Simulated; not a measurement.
**Random diamond-structure alloy of Si and Ge (64 atoms): cost and accuracy of settings**

One fixed geometry of random diamond-structure alloy of Si and Ge (64 atoms) is solved on a ladder of settings. A setting counts as converged where the r.m.s. difference of forces stays under 1 % of the r.m.s. force.

Calculated with an electronic-structure code; Kohn-Sham DFT, PBE, PAW (set soft_2), plane waves.

## 1. Starting point

The cell holds 64 atoms: 33 Si and 31 Ge. Cell: a = 11.082 Å, b = 11.082 Å, c = 11.082 Å, α = 90.0°, β = 90.0°, γ = 90.0°. It derives from Si (diamond-structure) and Ge, repeated 2×2×2. Diamond-structure Si, 2 x 2 x 2 conventional cells, 31 of 64 Si sites given to Ge at random (x = 0.484), lattice by Vegard's rule (a = 5.541 Å); minimised with a classical potential.

Before any run, some limits are plain. The host structure and its lattice constant were typed by rule, without a check against the phase diagram. Only the Γ point is sampled, in a cell whose shortest periodic width is 11 Å.

## 2. Plane-wave single point

The first run fixes the reference, at a cutoff of 420 eV.

The input, input.yaml:

```yaml
crystal:
  lattice:
    - [11.082, 0.0, 0.0]
    - [0.0, 11.082, 0.0]
    - [0.0, 0.0, 11.082]
  atoms:
    - { symbol: Si, position: [0.99986, 0.00077, 0.00114] }
    - { symbol: Si, position: [0.12467, 0.12414, 0.12452] }
    - { symbol: Si, position: [0.00099, 0.24667, 0.2473] }
    - { symbol: Ge, position: [0.12489, 0.3697, 0.37452] }
    - { symbol: Si, position: [0.2486, 0.00279, 0.25047] }
    - { symbol: Si, position: [0.37333, 0.12268, 0.3763] }
    - { symbol: Si, position: [0.24792, 0.25008, 0.00258] }
    - { symbol: Si, position: [0.37433, 0.37226, 0.12411] }
    - { symbol: Ge, position: [0.00275, 0.00123, 0.49943] }
    - { symbol: Si, position: [0.12609, 0.12637, 0.62441] }
    - { symbol: Ge, position: [0.9995, 0.24914, 0.75061] }
    - { symbol: Si, position: [0.12756, 0.37308, 0.87517] }
    - { symbol: Ge, position: [0.24863, 0.99862, 0.74895] }
    - { symbol: Ge, position: [0.37408, 0.12431, 0.87846] }
    - { symbol: Si, position: [0.25019, 0.24542, 0.49972] }
    - { symbol: Ge, position: [0.37199, 0.37383, 0.62461] }
    - { symbol: Ge, position: [0.00052, 0.49784, 0.99823] }
    - { symbol: Ge, position: [0.1261, 0.62714, 0.12278] }
    - { symbol: Ge, position: [0.99975, 0.75448, 0.24911] }
    - { symbol: Si, position: [0.12849, 0.87665, 0.37449] }
    - { symbol: Ge, position: [0.25137, 0.49834, 0.24883] }
    - { symbol: Ge, position: [0.3753, 0.62709, 0.37622] }
    - { symbol: Si, position: [0.24855, 0.75349, 0.99813] }
    - { symbol: Ge, position: [0.37345, 0.87782, 0.12353] }
    - { symbol: Ge, position: [0.99828, 0.49744, 0.50123] }
    - { symbol: Ge, position: [0.12773, 0.62565, 0.62536] }
    - { symbol: Ge, position: [0.00114, 0.75214, 0.75278] }
    - { symbol: Si, position: [0.12395, 0.87723, 0.87864] }
    - { symbol: Si, position: [0.24865, 0.49799, 0.7518] }
    - { symbol: Ge, position: [0.37269, 0.62604, 0.8751] }
    - { symbol: Si, position: [0.25059, 0.75373, 0.49964] }
    - { symbol: Si, position: [0.37564, 0.87598, 0.62169] }
    - { symbol: Si, position: [0.50168, 0.99856, 0.99869] }
    - { symbol: Ge, position: [0.62656, 0.12267, 0.12376] }
    - { symbol: Ge, position: [0.49902, 0.24935, 0.25185] }
    - { symbol: Si, position: [0.62739, 0.37468, 0.37471] }
    - { symbol: Si, position: [0.75006, 0.99739, 0.24962] }
    - { symbol: Ge, position: [0.87365, 0.1259, 0.37284] }
    - { symbol: Si, position: [0.7525, 0.24661, 0.99849] }
    - { symbol: Ge, position: [0.87372, 0.37204, 0.12583] }
    - { symbol: Si, position: [0.49845, 0.99898, 0.49754] }
    - { symbol: Ge, position: [0.6265, 0.12269, 0.62276] }
    - { symbol: Ge, position: [0.50019, 0.24898, 0.75026] }
    - { symbol: Ge, position: [0.62882, 0.3747, 0.87529] }
    - { symbol: Si, position: [0.75001, 0.00089, 0.75421] }
    - { symbol: Si, position: [0.87546, 0.12252, 0.87687] }
    - { symbol: Si, position: [0.75016, 0.2522, 0.49916] }
    - { symbol: Si, position: [0.87159, 0.37385, 0.62601] }
    - { symbol: Ge, position: [0.50087, 0.50025, 0.00313] }
    - { symbol: Si, position: [0.62837, 0.62595, 0.12562] }
    - { symbol: Ge, position: [0.50298, 0.75191, 0.24919] }
    - { symbol: Si, position: [0.62453, 0.87892, 0.37464] }
    - { symbol: Si, position: [0.74717, 0.49861, 0.24885] }
    - { symbol: Ge, position: [0.87251, 0.62424, 0.37303] }
    - { symbol: Si, position: [0.74832, 0.75261, 0.00196] }
    - { symbol: Si, position: [0.87337, 0.87787, 0.12287] }
    - { symbol: Ge, position: [0.5029, 0.49956, 0.50067] }
    - { symbol: Si, position: [0.6261, 0.6241, 0.62689] }
    - { symbol: Ge, position: [0.50167, 0.75259, 0.74878] }
    - { symbol: Si, position: [0.62669, 0.87664, 0.87673] }
    - { symbol: Si, position: [0.74993, 0.50009, 0.74725] }
    - { symbol: Ge, position: [0.87113, 0.6255, 0.87535] }
    - { symbol: Ge, position: [0.74636, 0.75136, 0.50028] }
    - { symbol: Ge, position: [0.87379, 0.87766, 0.627] }
kpoints:
  mp_grid: { grid: [1, 1, 1] }
hamiltonian:
  xc: pbe
scf:
  occupations: { method: gaussian, width: 0.025 }
output:
  forces: true
  stress: true
  populations: intrinsic
  dos:
    method: { smearing: { sigma: 0.08 } }
    de: 0.1
    projected: { site_lists: { Ge: [Ge], Si: [Si] } }
  eigenvalues: true
  write_density: true
  write_potential: true
  volumetric_format: npy
  elf: true
```

On the command line:

```bash
$ dft run input.yaml --threads 4 --pin off --max-ram 8192MiB --backend cpu --events-out ev --progress --plain --runs-dir out
```

Numbers of over 12 decimals in the logs are rounded to 6 here.

Output:

```text
Engine: dft, aarch64-unknown-linux-gnu
Pseudopotentials: kind: paw
Pseudopotential: Si, paw, valence charge 4, recommended cutoff 420 eV (normal), Si.paw
Pseudopotential: Ge, paw, valence charge 14, recommended cutoff 420 eV (normal), Ge.paw
[... 5 lines on functional and potentials left out ...]
Crystal: 64 atoms, lattice volume = 1360.988 Å³
Basis set: ecut = 420 eV, 26745 PW (Γ), exchange–correlation on 150×150×150 points (8 copies of the dense FFT grid, shifted against one another)
Bands: 347, of which v1, the nominal top of the filled ones, is band 283 counted from 1 (282 counted from 0)
Symmetry: 1 space group operations
Space group: P1 (ITA 1), of the structure as read, at distance tolerance 1.1e-4 Å
k-points: 1
[... 5 lines on functional and potentials left out ...]
Initial density: superposition of atomic densities (neutral atoms: chi_scale 0, normalization atom), corrected by the library's trained network
Initial wavefunctions: pseudopotential atomic-orbital guess
Functional: x = pbe(κ = 0.804, μ = 0.219515), c = pbe(β = 0.066725)
SCF iter   1: F=—  HF=-154117.124002 eV  |F-HF|=—  |Δ(HF+E_count)|=         —  Δρ=2.32e-3  dr2=1.25e-1  ethr=1.77e-3  ⟨swp⟩=6.0  Hψ=1227  notcnv=0  defer=29
preconditioner: auto → Resta (q_TF=auto, 2.357 Å⁻¹)  ε∞=5.0  [insulator: Δε(μ)=0.438 eV  Ē_g=8.077 eV  σ=0.025 eV  W_gap=1.00  n_scr=304 (ndim 8)  ℏωp=16.1 eV  f_vac=0.003  D(μ)=0.00/eV (n_scr^D=0)  ε∞_Penn≈5.0]
SCF iter   2: F=—  HF=-154117.091833 eV  |F-HF|=—  |Δ(HF+E_count)|=   3.22e-2  Δρ=1.34e-3  dr2=3.73e-2  ethr=2.21e-5  ⟨swp⟩=2.0  Hψ=692  notcnv=0  defer=49
SCF iter   3: F=—  HF=-154117.090418 eV  |F-HF|=—  |Δ(HF+E_count)|=   1.42e-3  Δρ=7.45e-4  dr2=8.64e-3  ethr=6.59e-6  ⟨swp⟩=2.0  Hψ=575  notcnv=0  defer=49
SCF iter   4: F=—  HF=-154117.085039 eV  |F-HF|=—  |Δ(HF+E_count)|=   5.38e-3  Δρ=2.01e-4  dr2=8.35e-4  ethr=1.53e-6  ⟨swp⟩=2.0  Hψ=575  notcnv=0  defer=49
SCF iter   5: F=—  HF=-154117.085573 eV  |F-HF|=—  |Δ(HF+E_count)|=   5.34e-4  Δρ=6.77e-5  dr2=6.49e-5  ethr=1.47e-7  ⟨swp⟩=2.0  Hψ=575  notcnv=0  defer=49
SCF iter   6: F=—  HF=-154117.085056 eV  |F-HF|=—  |Δ(HF+E_count)|=   5.17e-4  Δρ=1.39e-5  dr2=2.49e-6  ethr=1.15e-8  ⟨swp⟩=2.0  Hψ=420  notcnv=0  defer=49
SCF iter   7: F=—  HF=-154117.085061 eV  |F-HF|=—  |Δ(HF+E_count)|=   4.36e-6  Δρ=4.89e-6  dr2=2.80e-7  ethr=4.41e-10  ⟨swp⟩=2.0  Hψ=575  notcnv=0  defer=49
SCF iter   8: F=-154117.085061 eV  HF=-154117.085061 eV  |F-HF|=3.93e-8  |Δ(HF+E_count)|=   1.21e-7  Δρ=1.54e-6  dr2=3.30e-8  ethr=1.77e-11  ⟨swp⟩=20.0  Hψ=3206  notcnv=0
SCF 1 converged in 8 iterations: F = -154117.085061 eV  dr2 = 3.30e-8
  greatest PAW one-centre occupation: 0.998 electrons in one spin orbital (limit 2), on the Ge atom at site 42 (counted from 0), in its partial waves of l = 2
SCF converged after 8 iterations
Free energy (F): -154117.085061 eV
Harris-Foulkes:  -154117.085061 eV  (|F-HF|=3.93e-8)
Internal energy: -154117.085061 eV  (E = F + TS)
E sigma→0 (E₀):  -154117.085061 eV
Fermi energy:    7.719192 eV
--- Per-component energies (eV) ---
  E_band       = -4666.599425
  E_kinetic    = 4811.667983
  E_local      = -91273.312226  (includes V_loc(G=0)·N_el)
  E_nonlocal   = 13852.907551
  E_hartree    = 40664.006678
  E_xc         = -4165.671825
  E_vxc        = -3549.502635  (∫ρ·V_xc dr)
  E_paw        = -79566.900998  (= ΣΔE_a)
  E_vpaw       = -9836.384242  (= ΣTr[D̂ρ^β])
  E_aug_tail   = 0.009259  (compensation charges beyond the density's cutoff)
  E_ewald      = -38439.791482
  E_smearing   = -0.000000  (= −TS)
  E_closure    = 0.000000  (closes the sum)
  Σ components = -154117.085061   (vs F -154117.085061, Δ=0.00e0)
--- Forces (eV/Å), atoms counted from 1 ---
  atom   1  Si    -0.01880635    -0.02368434    -0.00741009
  atom   2  Si    -0.04966774     0.06897245     0.06230654
  atom   3  Si     0.00983332    -0.02647545    -0.02653320
  atom   4  Ge     0.02129508    -0.16836705    -0.01606375
  atom   5  Si    -0.00533151    -0.02645823     0.05322547
  atom   6  Si    -0.07691619    -0.02267118     0.05187302
  atom   7  Si     0.02658649     0.04006894    -0.01165381
  atom   8  Si    -0.06861316    -0.00056748     0.00239571
  atom   9  Ge     0.15523188     0.00897208     0.00446685
  atom  10  Si     0.06124327     0.00361524    -0.07823983
  atom  11  Ge     0.01194936     0.02239894    -0.03065879
  atom  12  Si     0.03589204     0.04123637     0.02708269
  atom  13  Ge    -0.06547976    -0.04705649    -0.05895833
  atom  14  Ge     0.01368727    -0.00206085     0.13264768
[...]
atom  63  Ge    -0.14528858     0.00709076     0.03078687
  atom  64  Ge    -0.05341904     0.05421714     0.08644948
  max |Σ_I F_I| component: 9.24e-6 eV/Å
--- Stress (GPa, compression-positive) ---
        2.859155      -0.002471       0.012040
       -0.002471       2.913535       0.006145
        0.012040       0.006145       2.924270
  P = ⅓ Tr σ = 2.8990 GPa (28.990 kbar)
--- Band table (eV) ---
  k-point 0: bands = ["-17.0444", "-17.0356", "-17.0307", "-17.0271", [... 331 levels ...], "11.8403", "11.8597", "11.8815", "11.9102", "11.9331", "11.9743", "11.9916", "12.0114", "12.0302", "12.0646", "12.0702", "12.0920"]
--- intrinsic populations: 64 sites ---
  site symbol       q [e]
     0     Si      4.0031
     1     Si      4.0022
     2     Si      3.9418
[...]
63     Ge     14.0187
  spilling = 0.000000 (of n_electrons = 566.000000)
```

It took 16 s on 4 threads of Arm Neoverse V2, shared host; peak memory 1.6 GiB; 62 s of CPU time.

The run gave:

```yaml
free_energy: -154117.0851 eV
free_energy_per_atom: -2408.0795 eV/atom
scf_cycles: 8
pressure: 2.899 GPa
r_m_s_force_component: 0.05693 eV/Å
longest_force: 0.1705 eV/Å
fermi_energy: 7.719 eV
spacing_of_highest_filled_and_lowest_empty_level: 0.4241 eV
```

The r.m.s. force component of 0.057 eV/Å and the pressure of 2.9 GPa set the scale for the differences below.

## 3. Dispersion D4

Semilocal functionals miss long-range dispersion, so a term for it is added. Such a term doesn't depend on the density, so the levels stay.

This step: Kohn-Sham DFT, PBE+D4, PAW (set soft_2), plane waves.

input.yaml, the sections that differ from step 2:

```yaml
hamiltonian:
  xc: pbe
  dispersion: d4
output:
  forces: true
  stress: true
  populations: intrinsic
  dos:
    method: { smearing: { sigma: 0.15 } }
    de: 0.1
    projected: { site_lists: { Ge: [Ge], Si: [Si] } }
  eigenvalues: true
# crystal, kpoints, scf: as in step 2
```

Output:

```text
[...]
Crystal: 64 atoms, lattice volume = 1360.988 Å³
Basis set: ecut = 420 eV, 26745 PW (Γ), exchange–correlation on 150×150×150 points (8 copies of the dense FFT grid, shifted against one another)
Bands: 347, of which v1, the nominal top of the filled ones, is band 283 counted from 1 (282 counted from 0)
Symmetry: 1 space group operations
[...]
k-points: 1
[...]
SCF iter   1: F=—  HF=-154138.254424 eV  |F-HF|=—  |Δ(HF+E_count)|=         —  Δρ=2.32e-3  dr2=1.25e-1  ethr=1.77e-3  ⟨swp⟩=6.0  Hψ=1227  notcnv=0  defer=29
[...]
SCF iter   7: F=—  HF=-154138.215483 eV  |F-HF|=—  |Δ(HF+E_count)|=   4.36e-6  Δρ=4.89e-6  dr2=2.80e-7  ethr=4.41e-10  ⟨swp⟩=2.0  Hψ=575  notcnv=0  defer=49
SCF iter   8: F=-154138.215483 eV  HF=-154138.215483 eV  |F-HF|=3.92e-8  |Δ(HF+E_count)|=   1.21e-7  Δρ=1.54e-6  dr2=3.30e-8  ethr=1.77e-11  ⟨swp⟩=16.0  Hψ=1575  notcnv=0
SCF 1 converged in 8 iterations: F = -154138.215483 eV  dr2 = 3.30e-8
[...]
SCF converged after 8 iterations
Free energy (F): -154138.215483 eV
[...]
Internal energy: -154138.215483 eV  (E = F + TS)
E sigma→0 (E₀):  -154138.215483 eV
Fermi energy:    7.719192 eV
[...]
Σ components = -154138.215483   (vs F -154138.215483, Δ=0.00e0)
--- Forces (eV/Å), atoms counted from 1 ---
  atom   1  Si    -0.01984824    -0.02247017    -0.00622417
  atom   2  Si    -0.05079334     0.06809936     0.06196682
  atom   3  Si     0.00736515    -0.02693719    -0.02526536
  atom   4  Ge     0.02230603    -0.16933491    -0.01628698
[...]
atom  64  Ge    -0.05197564     0.05321862     0.08647739
  max |Σ_I F_I| component: 8.52e-6 eV/Å
--- Stress (GPa, compression-positive) ---
        0.415595      -0.002062       0.012696
       -0.002062       0.469985       0.004958
        0.012696       0.004958       0.481108
  P = ⅓ Tr σ = 0.4556 GPa (4.556 kbar)
--- Band table (eV) ---
[...]
--- intrinsic populations: 64 sites ---
  site symbol       q [e]
     0     Si      4.0031
     1     Si      4.0022
     2     Si      3.9418
[...]
63     Ge     14.0187
  spilling = 0.000000 (of n_electrons = 566.000000)
```

Run time: 15 s. Hardware: 4 threads; peak memory 1.6 GiB; 56 s of CPU time.

Forces differ from the reference by 2.3 meV/Å r.m.s., 4.1 % of their size; the pressure by -2.4 GPa.

## 4. Support functions low

With localised support functions most steps grow linearly with size, though the diagonalisation grows faster unless the density matrix is cut; this run measures error and cost at this size.

This step: Kohn-Sham DFT, PBE, PAW (set soft_2), localised support functions (low).

input.yaml, the sections that differ from step 3:

```yaml
hamiltonian:
  xc: pbe
scf:
  occupations: { method: gaussian, width: 0.025 }
  eigensolver: { kind: { support_functions: { accuracy: low } } }
  max_iter: 150
output:
  forces: true
  stress: true
  populations: true
  dos:
    method: { smearing: { sigma: 0.15 } }
    de: 0.1
    projected: { site_lists: { Ge: [Ge], Si: [Si] } }
  eigenvalues: true
# crystal, kpoints: as in step 3
```

Output:

```text
Warning: scf.eigensolver.kind.support_functions: disabling space-group detection — the functions' gradient is summed over unrotated k-points, so no spatial operation reduces the k-mesh or symmetrises the density; time reversal is kept, so that k and −k are solved as one point where they differ and the mesh holds both, and exact exchange and, on two spinor components, a DFT+U term hold to it where the run has them: [...]
settings of this run that can trade accuracy for cost: scf.eigensolver.kind.support_functions; scf.eigensolver.kind.support_functions.accuracy: low [...]
[...]
Crystal: 64 atoms, lattice volume = 1360.988 Å³
Basis set: ecut = 420 eV, 26745 PW (Γ), exchange–correlation on 150×150×150 points (8 copies of the dense FFT grid, shifted against one another)
Bands: 340, of which v1, the nominal top of the filled ones, is band 283 counted from 1 (282 counted from 0)
Symmetry: 1 space group operations
k-points: 1
[...]
SCF iter   1: F=—  HF=-154107.779027 eV  |F-HF|=—  |Δ(HF+E_count)|=         —  Δρ=3.75e-2  dr2=1.76e1  ethr=1.00e-1
[...]
SCF iter  10: F=—  HF=-154117.114577 eV  |F-HF|=—  |Δ(HF+E_count)|=   1.24e-3  Δρ=3.48e-5  dr2=9.52e-6  ethr=2.98e-9  κ⁻¹=3.7e-7(r=7)
SCF iter  11: F=-154117.115551 eV  HF=-154117.115560 eV  |F-HF|=8.96e-6  |Δ(HF+E_count)|=   9.83e-4  Δρ=1.34e-5  dr2=1.15e-6  ethr=1.68e-9
SCF 1 converged in 11 iterations: F = -154117.133719 eV  dr2 = 1.15e-6
[...]
output.dos: on the support functions the solved levels are converged up to 2.813 eV from the Fermi level, so that the curves end at 1.982 eV, below the run's highest bands: a larger scf.n_extra_bands or scf.max_iter (beside forces or a stress its default or more) can extend them
SCF converged after 11 iterations
Stability not checked: this state was not tested for a lower state beside it, because the mixer in use, unlike msr1, does not test its closes by its own steps (another_mixer; see scf.mixing.algorithm and scf.lower_state_search)
Free energy (F): -154117.133719 eV
[...]
Internal energy: -154117.133719 eV  (E = F + TS)
E sigma→0 (E₀):  -154117.133719 eV
Fermi energy:    7.719034 eV
[...]
Σ components = -154117.133719   (vs F -154117.133719, Δ=0.00e0)
--- Forces (eV/Å), atoms counted from 1 ---
  atom   1  Si    -0.01883042    -0.02359892    -0.00742142
  atom   2  Si    -0.04968978     0.06899146     0.06237781
  atom   3  Si     0.01000466    -0.02664361    -0.02662070
  atom   4  Ge     0.02153261    -0.16851023    -0.01609383
[...]
atom  64  Ge    -0.05353084     0.05426943     0.08650744
  max |Σ_I F_I| component: 1.33e-3 eV/Å
--- Stress (GPa, compression-positive) ---
        2.865972      -0.002752       0.011819
       -0.002752       2.919643       0.006135
        0.011819       0.006135       2.930478
  P = ⅓ Tr σ = 2.9054 GPa (29.054 kbar)
--- Band table (eV) ---
[...]
--- Löwdin populations: 64 sites ---
  site symbol       q [e]
     0     Si      3.9688
     1     Si      3.9681
     2     Si      3.9143
[...]
63     Ge     13.9935
  spilling = 0.003220 (of n_electrons = 566.000000)
[...]
```

The job ended after 1.8 min (4 threads; peak memory 2.5 GiB; 7 min of CPU time).

The program notes that the band table was not solved further than the SCF left it and it switched symmetry off.

Keys that differ from the reference: support_functions.accuracy = "low" and scf.max_iter = 150.

Forces differ from the reference by 0.20 meV/Å r.m.s., 0.34 % of their size, within a tolerance of 1 %; the energy by -0.76 meV/atom. It took 1.8 min and 11 cycles; the reference's time can't be set against it, since the two runs asked for unlike analyses.

(Part 1 of 3 ends here.)

[Logs are printed without paths, hosts, clocks, repeated set-up lines and the standing remarks that a program may print on its own settings, such as how far it seeks lower states.]

[Hosts, paths, dates, database ids (printed as entryN), source tags and the programs' standing remarks are cut or masked in the printed files.]
